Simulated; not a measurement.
# Pulling apart: 1-atom Ag bridge, between Ag (111) faces with pyramids, part 2 of 7

When does the contact break, and what does it conduct before?

DFT PBE, plane waves, PAW; relaxation of a junction, electrodes held but for their tips (the session's first sound run).

So far. Step 2 (Relaxing the junction, displacement 0 Å): The largest force component on a free atom ends at 0.020 eV/Å, under the limit of 0.05. The apex atoms end 5.42 Å apart, and their nearest bridge atoms lie at 2.71 Å (Ag–Ag) and 2.71 Å (Ag–Ag).

### Step 3. The open system, displacement 0 Å

This step: DFT PBE, plane waves, PAW; transmission of a junction between electrodes.

The cell is now read as a scatterer between two semi-infinite leads, named by two sites one period apart. The scattering states in its self-consistent potential are matched to the leads' states at each energy. A mesh across the current samples the surface zone of the faces.

input.yaml reads:

```yaml
crystal:
  lattice:
    - [8.8034794258, 0.0, 0.0]
    - [4.4017397129, 7.6240368244, 0.0]
    - [0.0, 0.0, 26.5106797033]
  atoms:
    - { symbol: Ag, position: [0.722222222, 0.722222222, -2.0e-10] }
    - { symbol: Ag, position: [0.722222222, 0.055555556, -2.0e-10] }
    - { symbol: Ag, position: [0.722222222, 0.388888889, -2.0e-10] }
    - { symbol: Ag, position: [0.055555556, 0.722222222, -2.0e-10] }
    - { symbol: Ag, position: [0.0555555555, 0.055555556, -2.0e-10] }
    - { symbol: Ag, position: [0.0555555555, 0.388888889, -2.0e-10] }
    - { symbol: Ag, position: [0.388888889, 0.722222222, -2.0e-10] }
    - { symbol: Ag, position: [0.3888888885, 0.055555556, -2.0e-10] }
    - { symbol: Ag, position: [0.388888889, 0.388888889, -2.0e-10] }
    - { symbol: Ag, position: [0.8333333335, 0.833333333, 0.0903788073] }
    - { symbol: Ag, position: [0.833333333, 0.166666667, 0.0903788073] }
    - { symbol: Ag, position: [0.833333333, 0.5, 0.0903788073] }
    - { symbol: Ag, position: [0.166666667, 0.833333333, 0.0903788073] }
    - { symbol: Ag, position: [0.1666666665, 0.166666667, 0.0903788073] }
    - { symbol: Ag, position: [0.166666667, 0.5, 0.0903788073] }
    - { symbol: Ag, position: [0.5, 0.833333333, 0.0903788073] }
    - { symbol: Ag, position: [0.5, 0.166666667, 0.0903788073] }
    - { symbol: Ag, position: [0.5, 0.5, 0.0903788073] }
    - { symbol: Ag, position: [0.9444444445, 0.944444444, 0.1807576148] }
    - { symbol: Ag, position: [0.944444444, 0.277777778, 0.1807576148] }
    - { symbol: Ag, position: [0.9444444445, 0.611111111, 0.1807576148] }
    - { symbol: Ag, position: [0.277777778, 0.944444444, 0.1807576148] }
    - { symbol: Ag, position: [0.277777778, 0.277777778, 0.1807576148] }
    - { symbol: Ag, position: [0.277777778, 0.611111111, 0.1807576148] }
    - { symbol: Ag, position: [0.6111111115, 0.944444444, 0.1807576148] }
    - { symbol: Ag, position: [0.611111111, 0.277777778, 0.1807576148] }
    - { symbol: Ag, position: [0.611111111, 0.611111111, 0.1807576148] }
    - { symbol: Ag, position: [0.3910156567, 0.3910474871, 0.2668021455] }
    - { symbol: Ag, position: [0.717924962, 0.391022588, 0.2668182879] }
    - { symbol: Ag, position: [0.3910039064, 0.7179302201, 0.2668097701] }
    - { symbol: Ag, position: [0.5003169295, 0.5000044841, 0.3526308472] }
    - { symbol: Ag, position: [0.5111857074, 0.5, 0.4548105963] }
    - { symbol: Ag, position: [0.5003214135, 0.4999955159, 0.5569903453] }
    - { symbol: Ag, position: [0.60894755, 0.608977412, 0.6428029047] }
    - { symbol: Ag, position: [0.2820631437, 0.6089525129, 0.6428190471] }
    - { symbol: Ag, position: [0.6089341265, 0.2820697799, 0.6428114224] }
    - { symbol: Ag, position: [0.388888889, 0.388888889, 0.7288635778] }
    - { symbol: Ag, position: [0.388888889, 0.722222222, 0.7288635778] }
    - { symbol: Ag, position: [0.3888888885, 0.055555556, 0.7288635778] }
    - { symbol: Ag, position: [0.722222222, 0.388888889, 0.7288635778] }
    - { symbol: Ag, position: [0.722222222, 0.722222222, 0.7288635778] }
    - { symbol: Ag, position: [0.722222222, 0.055555556, 0.7288635778] }
    - { symbol: Ag, position: [0.0555555555, 0.388888889, 0.7288635778] }
    - { symbol: Ag, position: [0.055555556, 0.722222222, 0.7288635778] }
    - { symbol: Ag, position: [0.0555555555, 0.055555556, 0.7288635778] }
    - { symbol: Ag, position: [0.5, 0.5, 0.8192423853] }
    - { symbol: Ag, position: [0.5, 0.833333333, 0.8192423853] }
    - { symbol: Ag, position: [0.5, 0.166666667, 0.8192423853] }
    - { symbol: Ag, position: [0.833333333, 0.5, 0.8192423853] }
    - { symbol: Ag, position: [0.8333333335, 0.833333333, 0.8192423853] }
    - { symbol: Ag, position: [0.833333333, 0.166666667, 0.8192423853] }
    - { symbol: Ag, position: [0.166666667, 0.5, 0.8192423853] }
    - { symbol: Ag, position: [0.166666667, 0.833333333, 0.8192423853] }
    - { symbol: Ag, position: [0.1666666665, 0.166666667, 0.8192423853] }
    - { symbol: Ag, position: [0.611111111, 0.611111111, 0.9096211928] }
    - { symbol: Ag, position: [0.6111111115, 0.944444444, 0.9096211928] }
    - { symbol: Ag, position: [0.611111111, 0.277777778, 0.9096211928] }
    - { symbol: Ag, position: [0.9444444445, 0.611111111, 0.9096211928] }
    - { symbol: Ag, position: [0.9444444445, 0.944444444, 0.9096211928] }
    - { symbol: Ag, position: [0.944444444, 0.277777778, 0.9096211928] }
    - { symbol: Ag, position: [0.277777778, 0.611111111, 0.9096211928] }
    - { symbol: Ag, position: [0.277777778, 0.944444444, 0.9096211928] }
    - { symbol: Ag, position: [0.277777778, 0.277777778, 0.9096211928] }
kpoints:
  mp_grid: { grid: [4, 4, 1] }
scf:
  occupations: { method: fermi_dirac, width: 0.1 }
hamiltonian:
  xc: pbe
output:
  transmission:
    leads: [[54, 0]]
    e_range: [-0.42, 0.42]
    de: 0.035
    kmesh: [4, 4]
  write_potential: true
  write_density: true
  volumetric_format: npy
```

Launch:

```
> dft run input.yaml --threads 16 --pin off --max-ram 61440MiB --backend cuda --events-out ev --progress --plain --runs-dir out --max-vram 78GiB
```

Numbers of over 12 decimals in the logs are rounded to 6 here.

The program printed:

```text
[...]
Crystal: 63 atoms, lattice volume = 1779.345 Å³
Basis set: ecut = 420 eV, 34727 PW (Γ)
Bands: 719, of which v1, the nominal top of the filled ones, is band 599 counted from 1 (598 counted from 0)
Symmetry: 2 space group operations
[...]
k-points: 7 of 16 (time reversal used)
[...]
SCF iter   1: F=—  HF=-478194.173585 eV  |F-HF|=—  |Δ(HF+E_count)|=         —  Δρ=1.67e-3  dr2=6.98e-1  ethr=1.77e-3  ⟨swp⟩=5.3  Hψ=17289  notcnv=0  defer=593
[...]
SCF iter   8: F=-478194.144076 eV  HF=-478194.144076 eV  |F-HF|=5.29e-8  |Δ(HF+E_count)|=   2.49e-7  Δρ=1.95e-6  dr2=9.04e-8  ethr=8.35e-12  ⟨swp⟩=13.1  Hψ=24391  notcnv=0
SCF 1 converged in 8 iterations: F = -478194.144076 eV  dr2 = 9.04e-8
[...]
transmission: 40 of 330 steps passed
transmission: 66 of 330 steps passed
[...]
transmission: 330 of 330 steps passed
[...]
SCF converged after 8 iterations
[...]
--- Transmission ---
  basis      : 583 plane waves across, 33 finite elements along
  points     : 10, standing for a mesh of 4 x 4
  on the GPU : 10 of these points
  filling    : by the input's occupations and mesh, since the crystals that have channels conduct as metals do. If one of these is a semiconductor, that mesh has misplaced its level
  energies   : 25 from -0.420000 to 0.420000 eV about the Fermi level, 0.035000 eV apart; the leads are filled to 0.000000 eV, and channels, transmission and decay are at 0.000000 eV
  crystal 0  : Ag9, at the sites [54, 0], period 2.3960 Å, over 14.38 Å; its Hamiltonian steps by up to 30.3 meV: too much for a lead, lay more layers or, if its atoms are ordered, name the step of that order
    offset         : up to 0.0000 Å between an atom of the period and one for which it stands
    filled         : 4.8 meV over the level at which it is neutral
    channels       : 7.687500e0 a spin
    conductance    : 8.8514e14 S/m² at 300 K; may be off by some 0.1 % by where its bands' edges are placed, 11.6 % from the k-mesh, 0.0 % from the distance to neutral
  junction   : crystal 0 to crystal 0, -0.50 to 23.61 Å
    transmission   : 9.160505e-1 a spin
    conductance    : 1.0563e14 S/m² at 300 K (8.3801e13 on every other point, 1.0528e14 on every other energy)
    error estimate : 0.3 % from the energy spacing and 7.1 % from band edges of the leads and from resonances (wavevectors taken as independent; lower de), 41.1 % from the k-mesh, 2.7 % from the steps of its leads' Hamiltonians or their offsets (lay more layers), 0.0 % from the distance to neutral
    resistance     : 8.3378e-3 Ω µm² beyond half of each lead's own
```

Elapsed: 1.7 min, on 1 × NVIDIA GB200 with 16 threads of Arm Neoverse V2, shared host; peak memory 9.7 GiB.

In the SCF lines HF is the Harris–Foulkes energy and dr2 the Hartree energy of the density residual, in eV; the loop may stop once dr2 is under the threshold and the program's other checks hold. Hψ counts applications of the Hamiltonian.

Numbers from this step:

```
energy at zero smearing                                      : -478193.8006 eV
transmission at the energy nearest the Fermi level, one spin : 0.9161
step of the lead's Hamiltonian                               : 30.3 meV
conductance of the junction                                  : 0.9150 G₀
conductance of the bulk lead, a 3×3 cell, mean over the mesh : 7.668 G₀
channels of the bulk lead, one spin, mean over the mesh      : 7.688
```

Table of transmission, one spin by energy, zero at the Fermi level:

energy (eV), transmission, one spin and a bar from the least value:
```
   -0.420      0.985 ##############################
   -0.385      0.980 #############################
   -0.350      0.973 #############################
   -0.315      0.970 ############################
   -0.280      0.959 ###########################
   -0.245      0.964 ############################
   -0.210      0.921 #######################
   -0.175      0.914 #######################
   -0.140      0.913 ######################
   -0.105      0.913 #######################
   -0.070      0.914 #######################
   -0.035      0.915 #######################
    0.000      0.916 #######################
    0.035      0.917 #######################
    0.070      0.917 #######################
    0.105      0.916 #######################
    0.140      0.912 ######################
    0.175      0.905 ######################
    0.210      0.885 ####################
    0.245      0.831 ##############
    0.280      0.699 
    0.315      0.737 ####
    0.350      0.785 #########
    0.385      0.838 ###############
    0.420      0.891 ####################
```

Open channels of the lead, one spin against energy, zero at the Fermi level:

| energy (eV) | open channels of the lead, one spin |
| --- | --- |
| -0.420 | 6.81 |
| -0.385 | 6.81 |
| -0.350 | 7.56 |
| -0.315 | 7.56 |
| -0.245 | 7.69 |
| -0.210 | 7.69 |
| -0.175 | 7.69 |
| -0.140 | 7.69 |
| -0.105 | 7.69 |
| -0.070 | 7.69 |
| -0.035 | 7.69 |
| 0.000 | 7.69 |
| 0.035 | 7.69 |
| 0.070 | 7.69 |
| 0.105 | 7.69 |
| 0.140 | 7.69 |
| 0.175 | 7.69 |
| 0.210 | 7.69 |
| 0.245 | 7.69 |
| 0.315 | 7.31 |
| 0.350 | 7.31 |
| 0.385 | 7.31 |
| 0.420 | 7.31 |

Table of planar mean of the electrostatic potential energy, less the Fermi level by z:

| z (Å) | planar mean of the electrostatic potential energy, less the Fermi level (eV) |
| --- | --- |
| 0.0 | -12.0 |
| 0.5 | -7.33 |
| 1.0 | 0.278 |
| 1.5 | -0.809 |
| 2.0 | -8.85 |
| 2.5 | -11.8 |
| 3.0 | -5.53 |
| 3.5 | 0.714 |
| 4.0 | -2.54 |
| 4.5 | -10.1 |
| 5.0 | -10.7 |
| 5.5 | -3.72 |
| 6.0 | 1.64 |
| 6.5 | 0.665 |
| 7.0 | -0.984 |
| 7.5 | -0.0114 |
| 8.0 | 2.66 |
| 8.5 | 3.42 |
| 9.0 | 2.81 |
| 9.5 | 2.71 |
| 10.0 | 3.52 |
| 10.5 | 4.31 |
| 11.0 | 4.30 |
| 11.5 | 3.51 |
| 12.0 | 2.95 |
| 12.5 | 3.31 |
| 13.0 | 4.15 |
| 13.5 | 4.35 |
| 14.0 | 3.75 |
| 14.5 | 2.84 |
| 15.0 | 2.73 |
| 15.5 | 3.30 |
| 16.0 | 3.01 |
| 16.5 | 0.596 |
| 17.0 | -1.03 |
| 17.5 | 0.109 |
| 18.0 | 1.97 |
| 18.5 | -1.70 |
| 19.0 | -9.94 |
| 19.5 | -11.3 |
| 20.0 | -4.23 |
| 20.5 | 1.02 |
| 21.0 | -3.62 |
| 21.5 | -11.1 |
| 22.0 | -10.1 |
| 22.5 | -2.51 |
| 23.0 | 0.580 |
| 23.5 | -5.41 |
| 24.0 | -11.3 |
| 24.5 | -8.86 |
| 25.0 | -1.30 |
| 25.5 | 0.340 |
| 26.0 | -7.02 |

By hand: the program gives 1.0563 × 10^14 S/m² over the cell's cross-section of 67.12 Å² = 6.712 × 10^-19 m², so one cell conducts 7.090 × 10^-5 S. Divided by G0 = 2e²/h = 7.748 × 10^-5 S this is 0.915 G0, a resistance of 14.1 kΩ.

The conductance is 0.915 G₀. The lead's Hamiltonian steps by 30.3 meV, which the program calls too much for a lead. The largest term of the program's error estimate is 41 %, from the k-mesh.

### Step 4. Relaxation of the scattering region, displacement 0.3 Å

This step: DFT PBE, plane waves, PAW; relaxation of a junction, electrodes held but for their tips.

The electrodes are moved to a displacement of 0.3 Å, starting from the last relaxed geometry, with the added length put in thirds behind each tip atom and into one gap between the tips; the free atoms then relax.

The cell differs from the one that the last finished run ended in (c 26.511 → 26.811 Å).

input.yaml reads:

```yaml
crystal:
  lattice:
    - [8.8034794258, 0.0, 0.0]
    - [4.4017397129, 7.6240368244, 0.0]
    - [0.0, 0.0, 26.8106797033]
  atoms:
    - { symbol: Ag, position: [0.722222222, 0.722222222, 0.0] }
    - { symbol: Ag, position: [0.722222222, 0.055555556, 0.0] }
    - { symbol: Ag, position: [0.722222222, 0.388888889, 0.0] }
    - { symbol: Ag, position: [0.055555556, 0.722222222, 0.0] }
    - { symbol: Ag, position: [0.055555556, 0.055555556, 0.0] }
    - { symbol: Ag, position: [0.055555556, 0.388888889, 0.0] }
    - { symbol: Ag, position: [0.388888889, 0.722222222, 0.0] }
    - { symbol: Ag, position: [0.388888889, 0.055555556, 0.0] }
    - { symbol: Ag, position: [0.388888889, 0.388888889, 0.0] }
    - { symbol: Ag, position: [0.833333334, 0.833333333, 0.089367507] }
    - { symbol: Ag, position: [0.833333333, 0.166666667, 0.089367507] }
    - { symbol: Ag, position: [0.833333333, 0.5, 0.089367507] }
    - { symbol: Ag, position: [0.166666667, 0.833333333, 0.089367507] }
    - { symbol: Ag, position: [0.166666667, 0.166666667, 0.089367507] }
    - { symbol: Ag, position: [0.166666667, 0.5, 0.089367507] }
    - { symbol: Ag, position: [0.5, 0.833333333, 0.089367507] }
    - { symbol: Ag, position: [0.5, 0.166666667, 0.089367507] }
    - { symbol: Ag, position: [0.5, 0.5, 0.089367507] }
    - { symbol: Ag, position: [0.944444444, 0.944444444, 0.178735015] }
    - { symbol: Ag, position: [0.944444444, 0.277777778, 0.178735015] }
    - { symbol: Ag, position: [0.944444444, 0.611111111, 0.178735015] }
    - { symbol: Ag, position: [0.277777778, 0.944444444, 0.178735015] }
    - { symbol: Ag, position: [0.277777778, 0.277777778, 0.178735015] }
    - { symbol: Ag, position: [0.277777778, 0.611111111, 0.178735015] }
    - { symbol: Ag, position: [0.611111112, 0.944444444, 0.178735015] }
    - { symbol: Ag, position: [0.611111111, 0.277777778, 0.178735015] }
    - { symbol: Ag, position: [0.611111111, 0.611111111, 0.178735015] }
    - { symbol: Ag, position: [0.391015657, 0.391047487, 0.263816744] }
    - { symbol: Ag, position: [0.717924962, 0.391022588, 0.263832706] }
    - { symbol: Ag, position: [0.391003906, 0.71793022, 0.263824283] }
    - { symbol: Ag, position: [0.500316929, 0.500004484, 0.352414916] }
    - { symbol: Ag, position: [0.511185707, 0.5, 0.453451318] }
    - { symbol: Ag, position: [0.500321414, 0.499995516, 0.558217576] }
    - { symbol: Ag, position: [0.60894755, 0.608977412, 0.646799787] }
    - { symbol: Ag, position: [0.282063144, 0.608952513, 0.646815749] }
    - { symbol: Ag, position: [0.608934126, 0.28206978, 0.646808209] }
    - { symbol: Ag, position: [0.388888889, 0.388888889, 0.731897478] }
    - { symbol: Ag, position: [0.388888889, 0.722222222, 0.731897478] }
    - { symbol: Ag, position: [0.388888889, 0.055555556, 0.731897478] }
    - { symbol: Ag, position: [0.722222222, 0.388888889, 0.731897478] }
    - { symbol: Ag, position: [0.722222222, 0.722222222, 0.731897478] }
    - { symbol: Ag, position: [0.722222222, 0.055555556, 0.731897478] }
    - { symbol: Ag, position: [0.055555556, 0.388888889, 0.731897478] }
    - { symbol: Ag, position: [0.055555556, 0.722222222, 0.731897478] }
    - { symbol: Ag, position: [0.055555556, 0.055555556, 0.731897478] }
    - { symbol: Ag, position: [0.5, 0.5, 0.821264985] }
    - { symbol: Ag, position: [0.5, 0.833333333, 0.821264985] }
    - { symbol: Ag, position: [0.5, 0.166666667, 0.821264985] }
    - { symbol: Ag, position: [0.833333333, 0.5, 0.821264985] }
    - { symbol: Ag, position: [0.833333334, 0.833333333, 0.821264985] }
    - { symbol: Ag, position: [0.833333333, 0.166666667, 0.821264985] }
    - { symbol: Ag, position: [0.166666667, 0.5, 0.821264985] }
    - { symbol: Ag, position: [0.166666667, 0.833333333, 0.821264985] }
    - { symbol: Ag, position: [0.166666667, 0.166666667, 0.821264985] }
    - { symbol: Ag, position: [0.611111111, 0.611111111, 0.910632493] }
    - { symbol: Ag, position: [0.611111112, 0.944444444, 0.910632493] }
    - { symbol: Ag, position: [0.611111111, 0.277777778, 0.910632493] }
    - { symbol: Ag, position: [0.944444444, 0.611111111, 0.910632493] }
    - { symbol: Ag, position: [0.944444444, 0.944444444, 0.910632493] }
    - { symbol: Ag, position: [0.944444444, 0.277777778, 0.910632493] }
    - { symbol: Ag, position: [0.277777778, 0.611111111, 0.910632493] }
    - { symbol: Ag, position: [0.277777778, 0.944444444, 0.910632493] }
    - { symbol: Ag, position: [0.277777778, 0.277777778, 0.910632493] }
kpoints:
  mp_grid: { grid: [2, 2, 1] }
scf:
  occupations: { method: fermi_dirac, width: 0.1 }
hamiltonian:
  xc: pbe
relax:
  constraints:
    - { sites: [0, 1, 2, 3, 4, 5, 6, 7, 8, 9, 10, 11, 12, 13, 14, 15, 16, 17, 18, 19, 20, 21, 22, 23, 24, 25, 26, 36, 37, 38, 39, 40, 41, 42, 43, 44, 45, 46, 47, 48, 49, 50, 51, 52, 53, 54, 55, 56, 57, 58, 59, 60, 61, 62] }
  f_tol: 0.05
  max_steps: 45
```

The program printed:

```text
[...]
Crystal: 63 atoms, lattice volume = 1799.481 Å³
Basis set: ecut = 420 eV, 35195 PW (Γ), exchange–correlation on 120×120×360 points (8 copies of the dense FFT grid, shifted against one another)
Bands: 719, of which v1, the nominal top of the filled ones, is band 599 counted from 1 (598 counted from 0)
Symmetry: 1 space group operations
[...]
k-points: 4
[...]
- { symbol: Ag, position: [0.055556, 0.722222, 0.0] }
    - { symbol: Ag, position: [0.055556, 0.055555556, 0.0] }
    - { symbol: Ag, position: [0.055556, 0.388888889, 0.0] }
    - { symbol: Ag, position: [0.388889, 0.722222, 0.0] }
    - { symbol: Ag, position: [0.388888889, 0.055555556, 0.0] }
[...]
- { symbol: Ag, position: [0.944444, 0.277777778, 0.910632493] }
    - { symbol: Ag, position: [0.277778, 0.611111111, 0.910632493] }
    - { symbol: Ag, position: [0.277778, 0.944444444, 0.910632493] }
    - { symbol: Ag, position: [0.277778, 0.277777778, 0.910632493] }
[key lines of the parts left out:]
SCF converged after 7 iterations
```

Run time: 3.9 s. Hardware: 1 × NVIDIA GB200 with 16 threads; peak memory 1.7 GiB; 12 s of CPU time.

Relaxation path:

| step | energy less that of the first step (eV) | largest force component (eV/Å) |
| --- | --- | --- |
| 1 | 0.0000 | 0.3029 |
| 2 | -0.0167 | 0.0877 |
| 3 | -0.0181 | 0.0259 |

The atoms that moved most (Å):

| atom | dx | dy | dz | length |
| --- | --- | --- | --- | --- |
| Ag32 | -0.040 | 0.000 | 0.043 | 0.059 |
| Ag33 | 0.003 | 0.000 | 0.022 | 0.022 |
| Ag35 | 0.012 | -0.007 | -0.016 | 0.022 |
| Ag31 | 0.001 | 0.000 | -0.022 | 0.022 |
| Ag36 | 0.001 | 0.014 | -0.016 | 0.021 |
| Ag28 | 0.012 | 0.007 | 0.016 | 0.021 |
| Ag30 | 0.000 | -0.013 | 0.016 | 0.021 |
| Ag29 | -0.011 | 0.007 | 0.016 | 0.020 |

By hand: the energy changes by +0.0854 eV over 0.30 Å, a mean force of 0.285 eV/Å × 1.602 = 0.46 nN, on the relaxations' thin mesh.

The largest force component on a free atom ends at 0.026 eV/Å, under the limit of 0.05. The apex atoms end 5.56 Å apart, and their nearest bridge atoms lie at 2.77 Å (Ag–Ag) and 2.79 Å (Ag–Ag).

(Continued in part 3 of 7.)

[Logs are printed without paths, hosts, clocks, repeated set-up lines and the standing remarks that a program may print on its own settings, such as how far it seeks lower states.]

[Hosts, paths, dates, database ids (printed as entryN), source tags and the programs' standing remarks are cut or masked in the printed files.]
